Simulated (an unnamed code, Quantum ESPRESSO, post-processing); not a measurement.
# Gate doping of 1T-SrClI, 1 layer, part 5 of 8

How rigid are the bands of 1T-SrClI, 1 layer under field-effect doping?

Quantum ESPRESSO 7.5; plane-wave DFT, PBE, GBRV ultrasoft pseudopotentials; geometry by the unnamed code with PAW datasets.

So far. Step 7 (SCF with pw.x: charge 0.0315 e against a gate): The run needed 13 iterations to bring the estimated error under 1e-07 Ry. Step 8 (Density by pp.x): The density integrates to 23.968 electrons, as the 23.97 of the input ask.

### 13. Electrostatic potential

The vacuum level is read from the electrostatic potential (plot_num = 11), averaged over planes.

The input, g2.pot.in:

```
&inputpp
  prefix = 'g2'
  outdir = './out'
  filplot = 'g2.pot.dat'
  plot_num = 11
/
```

Run with:

```sh
OMP_NUM_THREADS=1 mpirun -n 4 pp.x -in g2.pot.in > g2.pot.out
```

### 14. Band structure: charge 0.0945 e against a gate

The input, g2.bands.in:

```
&control
  prefix = 'g2.bands'
  outdir = './out'
  pseudo_dir = './pseudo'
  calculation = 'bands'
  tefield = .true.
  dipfield = .true.
  gate = .true.
/
&system
  ibrav = 0
  nat = 3
  ntyp = 3
  ecutwfc = 40
  ecutrho = 200
  occupations = 'smearing'
  smearing = 'fd'
  degauss = 0.004
  edir = 3
  emaxpos = 0.214055
  eopreg = 0.01
  eamp = 0.0
  zgate = 0.226055
  block = .true.
  block_1 = 0.148105
  block_2 = 0.304005
  block_height = 2.0
  tot_charge = 0.0945
  nbnd = 18
/
&electrons
  conv_thr = 1e-07
  mixing_beta = 0.4
  electron_maxstep = 120
  mixing_mode = 'local-TF'
/
ATOMIC_SPECIES
  I   126.9045  i_pbe_v1.uspp.F.UPF
  Sr  87.6200  sr_pbe_v1.uspp.F.UPF
  Cl  35.4500  cl_pbe_v1.4.uspp.F.UPF
CELL_PARAMETERS angstrom
  4.61055372441947 -0.00000000000000 0.00000000000000
  -2.30527686220973 3.99285665086021 0.00000000000000
  0.00000000000000 0.00000000000000 25.65747810350000
ATOMIC_POSITIONS crystal
  I   0.666666666667 0.333333333333 0.437412918899
  Sr  0.000000000000 0.000000000000 0.512189581637
  Cl  0.333333333333 0.666666666667 0.562531502064
K_POINTS crystal_b
4
  0.0000000000 0.0000000000 0.0000000000 14
  0.5000000000 0.0000000000 0.0000000000 14
  0.3333333333 0.3333333333 0.0000000000 14
  0.0000000000 0.0000000000 0.0000000000 1
```

Run with:

```sh
cp -r out/g2.save out/g2.bands.save
cp out/g2.xml out/g2.bands.xml
OMP_NUM_THREADS=1 mpirun -n 4 pw.x -nk 4 -in g2.bands.in > g2.bands.out
```

The log of the run:

```text
[banner, memory and clock lines left out]
Program PWSCF v.7.5 starts
[citation notice left out]

[...]
Message from routine setup:
[...]
bravais-lattice index     =            0
     lattice parameter (alat)  =       8.7127  a.u.
     unit-cell volume          =    3187.4793 (a.u.)^3
     number of atoms/cell      =            3
     number of atomic types    =            3
     number of electrons       =        23.91
     number of Kohn-Sham states=           18
     kinetic-energy cutoff     =      40.0000  Ry
     charge density cutoff     =     200.0000  Ry
     Exchange-correlation=  SLA  PW   PBX  PBC
                           (   1   4   3   4   0   0   0)

[...]
PseudoPot. # 1 for I  read from file:
     ./pseudo/i_pbe_v1.uspp.F.UPF
     Pseudo is Ultrasoft + core correction, Zval =  7.0
     Generated by new atomic code, or converted to UPF format
     Using radial grid of  893 points,  6 beta functions with:
                l(1) =   0
                l(2) =   0
                l(3) =   1
                l(4) =   1
                l(5) =   2
                l(6) =   2
     Q(r) pseudized with  8 coefficients,  rinner =    1.500   1.500   1.500
                                                       1.500   1.500

     PseudoPot. # 2 for Sr read from file:
     ./pseudo/sr_pbe_v1.uspp.F.UPF
     Pseudo is Ultrasoft + core correction, Zval = 10.0
     Generated by new atomic code, or converted to UPF format
     Using radial grid of  883 points,  6 beta functions with:
                l(1) =   0
                l(2) =   0
                l(3) =   1
                l(4) =   1
                l(5) =   2
                l(6) =   2
     Q(r) pseudized with  6 coefficients,  rinner =    1.400   1.400   1.400
                                                       1.400   1.400

     PseudoPot. # 3 for Cl read from file:
     ./pseudo/cl_pbe_v1.4.uspp.F.UPF
     Pseudo is Ultrasoft + core correction, Zval =  7.0
     Generated by new atomic code, or converted to UPF format
     Using radial grid of  909 points,  6 beta functions with:
                l(1) =   0
                l(2) =   0
                l(3) =   1
                l(4) =   1
                l(5) =   2
                l(6) =   2
     Q(r) pseudized with  8 coefficients,  rinner =    1.300   1.300   1.300
                                                       1.300   1.300

     atomic species   valence    mass     pseudopotential
     I                 7.00   126.90450     I ( 1.00)
     Sr               10.00    87.62000     Sr( 1.00)
     Cl                7.00    35.45000     Cl( 1.00)

      6 Sym. Ops. (no inversion) found

                                    s                        frac. trans.

      isym =  1     identity

 cryst.   s( 1) = (     1          0          0      )
                  (     0          1          0      )
                  (     0          0          1      )

 cart.    s( 1) = (  1.0000000 -0.0000000  0.0000000 )
                  (  0.0000000  1.0000000  0.0000000 )
                  (  0.0000000  0.0000000  1.0000000 )

      isym =  2     120 deg rotation - cryst. axis [0,0,1]

 cryst.   s( 2) = (     0          1          0      )
                  (    -1         -1          0      )
                  (     0          0          1      )

 cart.    s( 2) = ( -0.5000000 -0.8660254  0.0000000 )
                  (  0.8660254 -0.5000000  0.0000000 )
                  (  0.0000000  0.0000000  1.0000000 )

      isym =  3     120 deg rotation - cryst. axis [0,0,-1]

 cryst.   s( 3) = (    -1         -1          0      )
                  (     1          0          0      )
                  (     0          0          1      )

 cart.    s( 3) = ( -0.5000000  0.8660254  0.0000000 )
                  ( -0.8660254 -0.5000000  0.0000000 )
                  (  0.0000000  0.0000000  1.0000000 )

      isym =  4     inv. 180 deg rotation - cart. axis [1,0,0]

 cryst.   s( 4) = (    -1          0          0      )
                  (     1          1          0      )
                  (     0          0          1      )

 cart.    s( 4) = ( -1.0000000  0.0000000  0.0000000 )
                  (  0.0000000  1.0000000  0.0000000 )
                  (  0.0000000  0.0000000  1.0000000 )

      isym =  5     inv. 180 deg rotation - cryst. axis [0,1,0]

 cryst.   s( 5) = (     1          1          0      )
                  (     0         -1          0      )
                  (     0          0          1      )

 cart.    s( 5) = (  0.5000000  0.8660254  0.0000000 )
                  (  0.8660254 -0.5000000  0.0000000 )
                  (  0.0000000  0.0000000  1.0000000 )

      isym =  6     inv. 180 deg rotation - cryst. axis [1,1,0]

 cryst.   s( 6) = (     0         -1          0      )
                  (    -1          0          0      )
                  (     0          0          1      )

 cart.    s( 6) = (  0.5000000 -0.8660254  0.0000000 )
                  ( -0.8660254 -0.5000000  0.0000000 )
                  (  0.0000000  0.0000000  1.0000000 )

[...]
number of k points=    43  Fermi-Dirac smearing, width (Ry)=  0.0040
[...]
Dense  grid:   152229 G-vectors     FFT dimensions: (  40,  40, 225)

     Smooth grid:   109089 G-vectors     FFT dimensions: (  36,  36, 200)

     Adding charged plate to compensate the charge of the system - add_gatefield
     see PRB 89, 245406 (2014), works only for 2D systems perpendicular to z
                                i.e. 3rd lattice vector is (0,0,c)

        prefactor of the potential in [Ha a.u.]:     0.009032
               position of the gate within cell:     0.22606
         ion-gate + gate-gate contribution to the total energy:     4.193464
                         gate-gate contribution:     0.006897

        Adding potential to prevent charge spilling into region of the gate
        Potential is linearly increased and decreased within the first/last eopreg of block_size
        block_size =  0.15590 in units of unit cell length
        block_height =  2.00000 in Ry

     Check: negative core charge=   -0.000001

     The potential is recalculated from file :
     ./out/g2.bands.save/charge-density

     negative rho (up, down):  8.011E-02 0.000E+00

     Adding external electric field

     Computed dipole along edir(3) :
        Elec. dipole         -0.9764 Ry au,         -2.4819 Debye
        Ion. dipole          -0.9728 Ry au,         -2.4726 Debye
        Dipole                0.9228 Ry au,          2.3456 Debye
        Dipole field          0.0036 Ry au,

        Potential amp.       -0.3493 Ry
        Total length         48.0008 bohr

     Starting wfcs are   21 randomized atomic wfcs

     Band Structure Calculation
     Davidson diagonalization with overlap

     Computing kpt #:     1  of    11 on this pool

     Computing kpt #:     2  of    11 on this pool

     Computing kpt #:     3  of    11 on this pool

     Computing kpt #:     4  of    11 on this pool

     Computing kpt #:     5  of    11 on this pool

     Computing kpt #:     6  of    11 on this pool

     Computing kpt #:     7  of    11 on this pool

     Computing kpt #:     8  of    11 on this pool

     Computing kpt #:     9  of    11 on this pool

     Computing kpt #:    10  of    11 on this pool

     Computing kpt #:    11  of    11 on this pool
     c_bands:  1 eigenvalues not converged

     ethr =  4.18E-10,  avg # of iterations = 74.8

     End of band structure calculation

          k = 0.0000 0.0000 0.0000 ( 13591 PWs)   bands (ev):

   -38.4177 -20.5506 -20.3941 -20.3941 -18.2799 -15.1678  -6.8674  -6.7870
    -6.7870  -5.1356  -4.6324  -4.6324  -0.1961   0.7189   0.7189   0.8842
     1.2765   1.6070

          k = 0.0357 0.0206 0.0000 ( 13615 PWs)   bands (ev):

   -38.4176 -20.5500 -20.3969 -20.3944 -18.2777 -15.1664  -6.8665  -6.7899
    -6.7860  -5.1317  -4.6539  -4.6373  -0.1724   0.6828   0.7336   0.9224
     1.2901   1.6114

[...]
```

Numbers from this step:

* valence top, on the run's zero: -4.632 eV
* conduction bottom, on the run's zero: -0.1961 eV
* gap by band count: 4.436 eV

Band numbers count within the set of bands kept for display. The electronic bands at the labelled points (eV, zero at the Fermi level; v1 is the highest filled band, c1 the lowest empty one):

```csv
point,v4,v3,v2,v1,c1,c2,c3,c4
Γ,-2.16,-0.51,0.00,0.00,4.43,5.35,5.35,5.51
halfway,-2.08,-0.72,-0.38,-0.18,4.79,5.29,5.95,5.98
M,-1.96,-1.09,-0.42,-0.33,4.55,6.04,6.50,6.75
halfway,-1.95,-1.03,-0.56,-0.42,4.89,5.82,6.25,6.89
K,-1.93,-0.90,-0.81,-0.45,5.35,5.57,6.05,6.84
halfway,-2.04,-0.79,-0.38,-0.30,5.03,5.33,5.66,6.32
Γ,-2.16,-0.51,0.00,0.00,4.43,5.35,5.35,5.51
```

An edge by band count lies at the Fermi level or within reach of the smearing, so that band is partly filled.

Along this path the valence top lies at Γ and the conduction bottom at Γ.

### 15. Induced charge

Table of planar mean by z:

```csv
z (Å),planar mean (e/Å³)
5,-2.3e-8
6,-3.7e-7
7,-6.9e-6
8,-7.8e-5
9,-6.1e-4
10,-0.00258
11,-0.00199
12,-3.7e-4
13,3.7e-4
14,-1.3e-5
15,-2.1e-5
16,-1.4e-7
```

Running integral, electrons below z against z:

```csv
z (Å),"running integral, electrons below z (e/Å²)"
6,-1.5e-7
7,-2.8e-6
8,-3.9e-5
9,-3.3e-4
10,-0.00199
11,-0.00422
12,-0.00555
13,-0.00520
14,-0.00508
15,-0.00513
16,-0.00513
17,-0.00513
18,-0.00513
19,-0.00513
20,-0.00513
21,-0.00513
22,-0.00513
23,-0.00513
24,-0.00513
25,-0.00513
```

### 16. Self-consistent run: charge 0.1891 e against a gate

The input, g3.in:

```
&control
  prefix = 'g3'
  outdir = './out'
  pseudo_dir = './pseudo'
  calculation = 'scf'
  tprnfor = .true.
  tefield = .true.
  dipfield = .true.
  gate = .true.
/
&system
  ibrav = 0
  nat = 3
  ntyp = 3
  ecutwfc = 40
  ecutrho = 200
  occupations = 'smearing'
  smearing = 'fd'
  degauss = 0.004
  edir = 3
  emaxpos = 0.214055
  eopreg = 0.01
  eamp = 0.0
  zgate = 0.226055
  block = .true.
  block_1 = 0.148105
  block_2 = 0.304005
  block_height = 2.0
  tot_charge = 0.1891
  nbnd = 18
/
&electrons
  conv_thr = 1e-07
  mixing_beta = 0.4
  electron_maxstep = 120
  mixing_mode = 'local-TF'
  startingpot = 'file'
/
ATOMIC_SPECIES
  I   126.9045  i_pbe_v1.uspp.F.UPF
  Sr  87.6200  sr_pbe_v1.uspp.F.UPF
  Cl  35.4500  cl_pbe_v1.4.uspp.F.UPF
CELL_PARAMETERS angstrom
  4.61055372441947 -0.00000000000000 0.00000000000000
  -2.30527686220973 3.99285665086021 0.00000000000000
  0.00000000000000 0.00000000000000 25.65747810350000
ATOMIC_POSITIONS crystal
  I   0.666666666667 0.333333333333 0.437412918899
  Sr  0.000000000000 0.000000000000 0.512189581637
  Cl  0.333333333333 0.666666666667 0.562531502064
K_POINTS automatic
  12 12 1 0 0 0
```

Run with:

```sh
cp -r out/g2.save out/g3.save
OMP_NUM_THREADS=1 mpirun -n 4 pw.x -nk 4 -in g3.in > g3.out
```

The log of the run:

```text
[banner, memory and clock lines left out]
Program PWSCF v.7.5 starts
[...]
Message from routine setup:
[...]
number of electrons       =        23.81
     number of Kohn-Sham states=           18
     kinetic-energy cutoff     =      40.0000  Ry
     charge density cutoff     =     200.0000  Ry
[...]
number of k points=    19  Fermi-Dirac smearing, width (Ry)=  0.0040
[...]
Dense  grid:   152229 G-vectors     FFT dimensions: (  40,  40, 225)
[...]
The initial density is read from file :
[...]
negative rho (up, down):  7.979E-02 0.000E+00
[...]
Starting wfcs are   21 randomized atomic wfcs
[...]
negative rho (up, down):  8.054E-02 0.000E+00
[...]
estimated scf accuracy    <       0.08678554 Ry
[...]
negative rho (up, down):  8.453E-02 0.000E+00
[...]
estimated scf accuracy    <       0.05900270 Ry
[...]
negative rho (up, down):  8.536E-02 0.000E+00
[...]
estimated scf accuracy    <       0.00813087 Ry
[...]
negative rho (up, down):  8.528E-02 0.000E+00
[...]
estimated scf accuracy    <       0.00115756 Ry
[...]
negative rho (up, down):  8.435E-02 0.000E+00
[...]
estimated scf accuracy    <       0.00045538 Ry
[...]
negative rho (up, down):  8.314E-02 0.000E+00
[...]
estimated scf accuracy    <       0.00026803 Ry
[...]
negative rho (up, down):  8.034E-02 0.000E+00
[...]
estimated scf accuracy    <       0.00017658 Ry
[...]
negative rho (up, down):  8.034E-02 0.000E+00
[...]
estimated scf accuracy    <       0.00009201 Ry
[...]
negative rho (up, down):  8.067E-02 0.000E+00
[...]
estimated scf accuracy    <       0.00028204 Ry
[...]
negative rho (up, down):  8.053E-02 0.000E+00
[...]
estimated scf accuracy    <       0.00001611 Ry
[...]
negative rho (up, down):  8.037E-02 0.000E+00
[...]
estimated scf accuracy    <       0.00000607 Ry
[...]
negative rho (up, down):  8.020E-02 0.000E+00
[...]
estimated scf accuracy    <       0.00000340 Ry
[...]
negative rho (up, down):  8.012E-02 0.000E+00
[...]
estimated scf accuracy    <       0.00001006 Ry
[...]
negative rho (up, down):  8.011E-02 0.000E+00
[...]
Total length         48.0008 bohr
[...]
estimated scf accuracy    <       0.00000012 Ry
[...]
negative rho (up, down):  8.011E-02 0.000E+00
[...]
Computed dipole along edir(3) :
[...]
Dipole                1.7276 Ry au,          4.3911 Debye
        Dipole field          0.0068 Ry au,
        Potential amp.       -0.6539 Ry
        Total length         48.0008 bohr
[...]
the Fermi energy is    -5.0803 ev
!    total energy              =    -162.35338556 Ry
     estimated scf accuracy    <       0.00000009 Ry
     smearing contrib. (-TS)   =      -0.00172923 Ry
     internal energy E=F+TS    =    -162.35165632 Ry
[...]
one-electron contribution =    -619.62492042 Ry
     hartree contribution      =     308.91592821 Ry
     xc contribution           =     -76.06844386 Ry
     ewald contribution        =     215.99501593 Ry
     electric field correction =       0.01176646 Ry
     gate field correction     =       8.41899737 Ry
     convergence has been achieved in  15 iterations
     negative rho (up, down):  8.011E-02 0.000E+00
[...]
Total force =     0.009275     Total SCF correction =     0.000924
[...]
```

Read from the output:

- Fermi energy: -5.080 eV

### 17. Density by pp.x

The input, g3.rho.in:

```
&inputpp
  prefix = 'g3'
  outdir = './out'
  filplot = 'g3.rho.dat'
  plot_num = 0
/
```

Run with:

```sh
OMP_NUM_THREADS=1 mpirun -n 4 pp.x -in g3.rho.in > g3.rho.out
```

This step gave:

* electrons by integration: 23.81 e

### 18. Potential by pp.x

The input, g3.pot.in:

```
&inputpp
  prefix = 'g3'
  outdir = './out'
  filplot = 'g3.pot.dat'
  plot_num = 11
/
```

Run with:

```sh
OMP_NUM_THREADS=1 mpirun -n 4 pp.x -in g3.pot.in > g3.pot.out
```

Each curve counts from the Fermi level of its own run.

The runs together. Table of potential energy by z:

```csv
z (Å),1.7×10¹³ holes per cm² (eV),5.1×10¹³ holes per cm² (eV),1.03×10¹⁴ holes per cm² (eV)
0,6.21,6.29,6.34
1,6.21,6.29,6.34
2,6.21,6.29,6.34
3,6.21,6.29,6.34
4,27.0,27.1,27.1
5,33.4,33.5,33.5
6,35.4,38.1,42.2
7,35.1,37.2,40.3
8,7.58,9.04,11.2
9,7.23,8.08,9.35
10,5.87,6.20,6.66
11,-5.77,-5.69,-5.63
12,-0.565,-0.516,-0.501
13,-9.16,-9.08,-9.02
14,-3.38,-3.29,-3.24
15,2.05,2.13,2.18
16,6.04,6.12,6.17
17,6.20,6.28,6.33
18,6.21,6.29,6.33
19,6.21,6.29,6.33
20,6.21,6.29,6.34
21,6.21,6.29,6.34
22,6.21,6.29,6.34
23,6.21,6.29,6.34
24,6.21,6.29,6.34
25,6.21,6.29,6.34
```

[end of part 5 of 8]

[Logs are printed without paths, hosts, clocks, repeated set-up lines and the standing remarks that a program may print on its own settings, such as how far it seeks lower states.]

[Hosts, paths, dates, database ids (printed as entryN), source tags and the programs' standing remarks are cut or masked in the printed files.]

[Maps of the electrostatic potential energy from the unnamed code leave out the sawtooth potential of an applied field or a dipole correction, so their vacuum need not be flat; planar profiles and work functions include it.]
